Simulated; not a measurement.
# Li2O (111) on Zr(0001): work function and capacitance, part 6 of 6

How does Li2O (111) on Zr(0001) act as a gate dielectric or work-function layer?

Plane-wave DFT, LDA, built-in PAW.

So far, work function, upper face (eV): step 2 (the bare metal) 4.31; step 3 (7 atoms, units 1) 2.36; step 8 (10 atoms, units 2) 1.87; step 13 (13 atoms, units 3) 1.68.

**17. Relaxing in the field, 13 atoms, units 3, field -0.1 V/Å**

The opposite sign, again from the field-free geometry; the difference of the two cancels what relaxes without a field.

Input file input.yaml:

```yaml
crystal:
  lattice:
    - [3.2668333279, -2.9e-09, 0.0]
    - [-1.6334166614, 2.8291606533, 0.0]
    - [0.0, 0.0, 34.8619850417]
  atoms:
    - { symbol: Zr, position: [0.3333333333, 0.6666666667, 0.2581608589] }
    - { symbol: Zr, position: [0.0, 0.0, 0.3312910361] }
    - { symbol: Zr, position: [0.3333333333, 0.6666666667, 0.4030017485] }
    - { symbol: Zr, position: [0.0, 0.0, 0.4734998658] }
    - { symbol: Li, position: [0.3333333333, 0.6666666667, 0.5318628524] }
    - { symbol: O, position: [1.0, 0.0, 0.5451169951] }
    - { symbol: Li, position: [0.6666666667, 0.3333333333, 0.5627520755] }
    - { symbol: Li, position: [1.0, 0.0, 0.6005143249] }
    - { symbol: O, position: [0.6666666667, 0.3333333333, 0.617954692] }
    - { symbol: Li, position: [0.3333333333, 0.6666666667, 0.6366777953] }
    - { symbol: Li, position: [0.6666666667, 0.3333333333, 0.6736244841] }
    - { symbol: O, position: [0.3333333333, 0.6666666667, 0.6916298783] }
    - { symbol: Li, position: [1.0, 0.0, 0.7093867334] }
kpoints:
  mp_grid: { grid: [12, 12, 1] }
hamiltonian:
  xc: lda
scf:
  occupations: { method: fermi_dirac, width: 0.1 }
  convergence: { dr2_threshold: 1.0e-10 }
efield:
  axis: 3
  dipole_correction: true
  ramp_position: 0.97
  ramp_width: 0.06
  amplitude: -0.1
relax:
  f_tol: 0.001
  max_steps: 60
  constraints: [{ sites: [0, 1] }]
output:
  write_potential: true
  write_density: true
  volumetric_format: npy
```

Started as:

```sh
$ dft run input.yaml --threads 4 --pin off --max-ram 8192MiB --backend cpu --events-out ev --progress --plain --runs-dir out
```

Numbers of over 12 decimals in the logs are rounded to 6 here.

The log of the run:

```text
[...]
Crystal: 13 atoms, lattice volume = 322.208 Å³
Basis set: ecut = 420 eV, 6429 PW (Γ)
Bands: 55, of which v1, the nominal top of the filled ones, is band 42 counted from 1 (41 counted from 0)
Symmetry: 6 space group operations
[...]
k-points: 19 of 144 (time reversal used)
[...]
- { symbol: Li, position: [0.666667, 0.333333, 0.562701] }
    - { symbol: Li, position: [1.000000, -2.309112978404138e-17, 0.600465] }
    - { symbol: O, position: [0.666667, 0.333333, 0.617826] }
    - { symbol: Li, position: [0.333333, 0.666667, 0.636626] }
    - { symbol: Li, position: [0.666667, 0.333333, 0.673582] }
    - { symbol: O, position: [0.333333, 0.666667, 0.691508] }
    - { symbol: Li, position: [1.000000, -2.3105850290222373e-17, 0.709402] }
[key lines of the parts left out:]
SCF converged after 9 iterations
Free energy (F): -19193.022296 eV
Fermi energy:    3.942897 eV
Dipole field:    D = 0.012580 V/Å  (p = 0.022400 e·Å, saw-weighted, corrected)
```

Run time: 68 s. Hardware: 4 threads of Arm Neoverse V1, shared host; peak memory 0.83 GiB.

The relaxation took 5 steps and lowered the energy by 7.5e-5 eV; the largest force on the free atoms ends at 3.2e-4 eV/Å.

The dipole is 0.0224 e·Å.

**18. Work function against thickness**

This step: plane-wave DFT, LDA, built-in PAW; work function against the film's thickness.

The runs are now put side by side.

The work function, upper face by units of the film:

```csv
units of the film,"work function, upper face (eV)"
0.00,4.31
1.00,2.36
2.00,1.87
3.00,1.68
```

Table of dipole along the normal by units of the film:

```csv
units of the film,dipole along the normal (e·Å)
0.00,0.00267
1.00,0.102
2.00,0.127
3.00,0.137
```

**19. Varying the input**

This step: plane-wave DFT, LDA, built-in PAW.

System of this step: 1 unit of Li2O (111) on Zr(0001). The cell holds 7 atoms: 4 Zr, 2 Li and 1 O. Cell: a = 3.267 Å, b = 3.267 Å, c = 29.527 Å, α = 90.0°, β = 90.0°, γ = 120.0°. Regions: metal, 4 atoms (4 Zr); film, 3 atoms (2 Li and 1 O). Vacuum lies along c.

An input spoilt on purpose, to show how the run answers: it repeats the earlier run at 0.1 V/Å, 1 unit with scf.occupations from method: fermi_dirac, width: 0.1 removed, and scf.max_iter set to 100.

Input file input.yaml:

```yaml
crystal:
  lattice:
    - [3.2668333279, -2.9e-09, 0.0]
    - [-1.6334166614, 2.8291606533, 0.0]
    - [0.0, 0.0, 29.5272685544]
  atoms:
    - { symbol: Zr, position: [0.3333333333, 0.6666666667, 0.3048029987] }
    - { symbol: Zr, position: [0.0, 0.0, 0.3911456667] }
    - { symbol: Zr, position: [0.3333333333, 0.6666666667, 0.4756774848] }
    - { symbol: Zr, position: [0.0, 0.0, 0.5593224282] }
    - { symbol: Li, position: [0.3333333333, 0.6666666667, 0.6274186976] }
    - { symbol: O, position: [1.0, 0.0, 0.6416703595] }
    - { symbol: Li, position: [0.6666666667, 0.3333333333, 0.6634367271] }
kpoints:
  mp_grid: { grid: [12, 12, 1] }
hamiltonian:
  xc: lda
scf:
  convergence: { dr2_threshold: 1.0e-10 }
  max_iter: 100
efield:
  axis: 3
  dipole_correction: true
  ramp_position: 0.97
  ramp_width: 0.06
  amplitude: 0.1
output:
  write_potential: true
  write_density: true
  volumetric_format: npy
```

The log of the run:

```text
Error: YAML parse error: `scf.occupations.method` is required: fixed only where the cell keeps a band gap throughout the run, explicit beside scf.occupations.values (under evaluate: without them), else a smearing such as fermi_dirac (scf.occupations.width is optional; its entry in the input reference gives the default)
```

It took 0.02 s on 4 threads; peak memory 0.022 GiB.

The program refused the input before any cycle.

The program's message: “Error: YAML parse error: `scf.occupations.method` is required: fixed only where the cell keeps a band gap throughout the run, explicit beside scf.occupations.values (under evaluate: without them), els …”

The fault put into the input: no occupation method.

**20. Varying the input**

Another changed input: it repeats the earlier run at 0.1 V/Å, 1 unit with efield.dipole_correction from true to false.

input.yaml, as its differences from that of step 19:

```diff
@@ -18,7 +18,7 @@
 scf:
+  occupations: { method: fermi_dirac, width: 0.1 }
   convergence: { dr2_threshold: 1.0e-10 }
-  max_iter: 100
 efield:
   axis: 3
-  dipole_correction: true
+  dipole_correction: false
   ramp_position: 0.97
```

The log of the run:

```text
[...]
Crystal: 7 atoms, lattice volume = 272.903 Å³
Basis set: ecut = 420 eV, 5439 PW (Γ)
Bands: 37, of which v1, the nominal top of the filled ones, is band 30 counted from 1 (29 counted from 0)
Symmetry: 6 space group operations
[...]
k-points: 19 of 144 (time reversal used)
[...]
SCF iter   1: F=—  HF=-17270.688003 eV  |F-HF|=—  |Δ(HF+E_count)|=         —  Δρ=2.66e-2  dr2=1.19e2  ethr=1.77e-3  p=0.062 e·Å  V_vac-E_F(+/−)=5.18/2.56 eV  ⟨swp⟩=8.7  Hψ=3329  notcnv=0
[...]
SCF iter  16: F=-17269.299152 eV  HF=-17269.299152 eV  |F-HF|=7.28e-12  |Δ(HF+E_count)|=  4.00e-11  Δρ=4.23e-8  dr2=1.33e-11  ethr=1.00e-12  p=0.406 e·Å  V_vac-E_F(+/−)=4.36/2.28 eV  ⟨swp⟩=2.0  Hψ=1271  notcnv=0
SCF 1 converged in 16 iterations: F = -17269.299152 eV  dr2 = 1.33e-11
[...]
SCF converged after 16 iterations
Free energy (F): -17269.299152 eV
[...]
Internal energy: -17269.056370 eV  (E = F + TS)
E sigma→0 (E₀):  -17269.177761 eV
Entropy (-TS):   -0.242782 eV (-34.683 meV/atom)
Fermi energy:    3.437678 eV
Dipole field:    D = 0.269009 V/Å  (p = 0.405707 e·Å, saw-weighted)
Work function:   not extracted (applied field tilts the vacuum); planar V_es + V_field profile in the machine report
[...]
--- Band table (eV; the first three rows and the last of 19) ---
  k-point 0: bands = [... 26 lower, 3.3291, 3.4048, 4.0210, 4.1395, 4.1395, 4.1828, 4.1828, 4.4051, ... 3 higher]
  k-point 1: bands = [... 26 lower, 3.2918, 3.4977, 3.7144, 3.9254, 3.9892, 4.0736, 4.2693, 4.3280, ... 3 higher]
  k-point 2: bands = [... 26 lower, 2.9893, 3.1896, 3.3654, 3.6028, 3.7567, 3.8630, 4.1373, 4.5211, ... 3 higher]
  k-point 18: bands = [... 26 lower, 2.3394, 2.6939, 2.9034, 3.1966, 3.5312, 3.5799, 3.6345, 3.7197, ... 3 higher]
```

It took 8.3 s on 4 threads; peak memory 0.63 GiB.

```csv
quantity,this run,earlier run,difference
dipole along the normal (e·Å),0.4057,0.1851,0.22
```

With the dipole correction off, the periodic images add a field of their own to the typed one.

It moves by +0.221 e·Å.

These numbers are not those of the isolated slab.

**21. Results**

```json
{
  "work function of the strained metal": "4.31 eV",
  "work function with 1 unit": "2.36 eV",
  "work function with 2 units": "1.87 eV",
  "work function with 3 units": "1.68 eV"
}
```

**Reading.** The thickest film changes the work function by -2.63 eV, to 1.68 eV; no ε of the film was obtained. The change has not levelled off over these thicknesses. A fall is what compression of the metal's electron tail, or electrons passing from film to metal, would give. In some field runs the program warns of electrons in the vacuum, so the response of those films is left out. Film thickness counts from the metal's top layer to the film's top atom, and the fit includes the thinnest film, which has no interior. The metal is strained by 1.1 % against its tabulated lattice to fit the film, and one registry was run.

[Logs are printed without paths, hosts, clocks, repeated set-up lines and the standing remarks that a program may print on its own settings, such as how far it seeks lower states.]

[Hosts, paths, dates, database ids (printed as entryN), source tags and the programs' standing remarks are cut or masked in the printed files.]

[Maps of the electrostatic potential energy from the program leave out the sawtooth potential of an applied field or a dipole correction, so their vacuum need not be flat; planar profiles and work functions include it.]
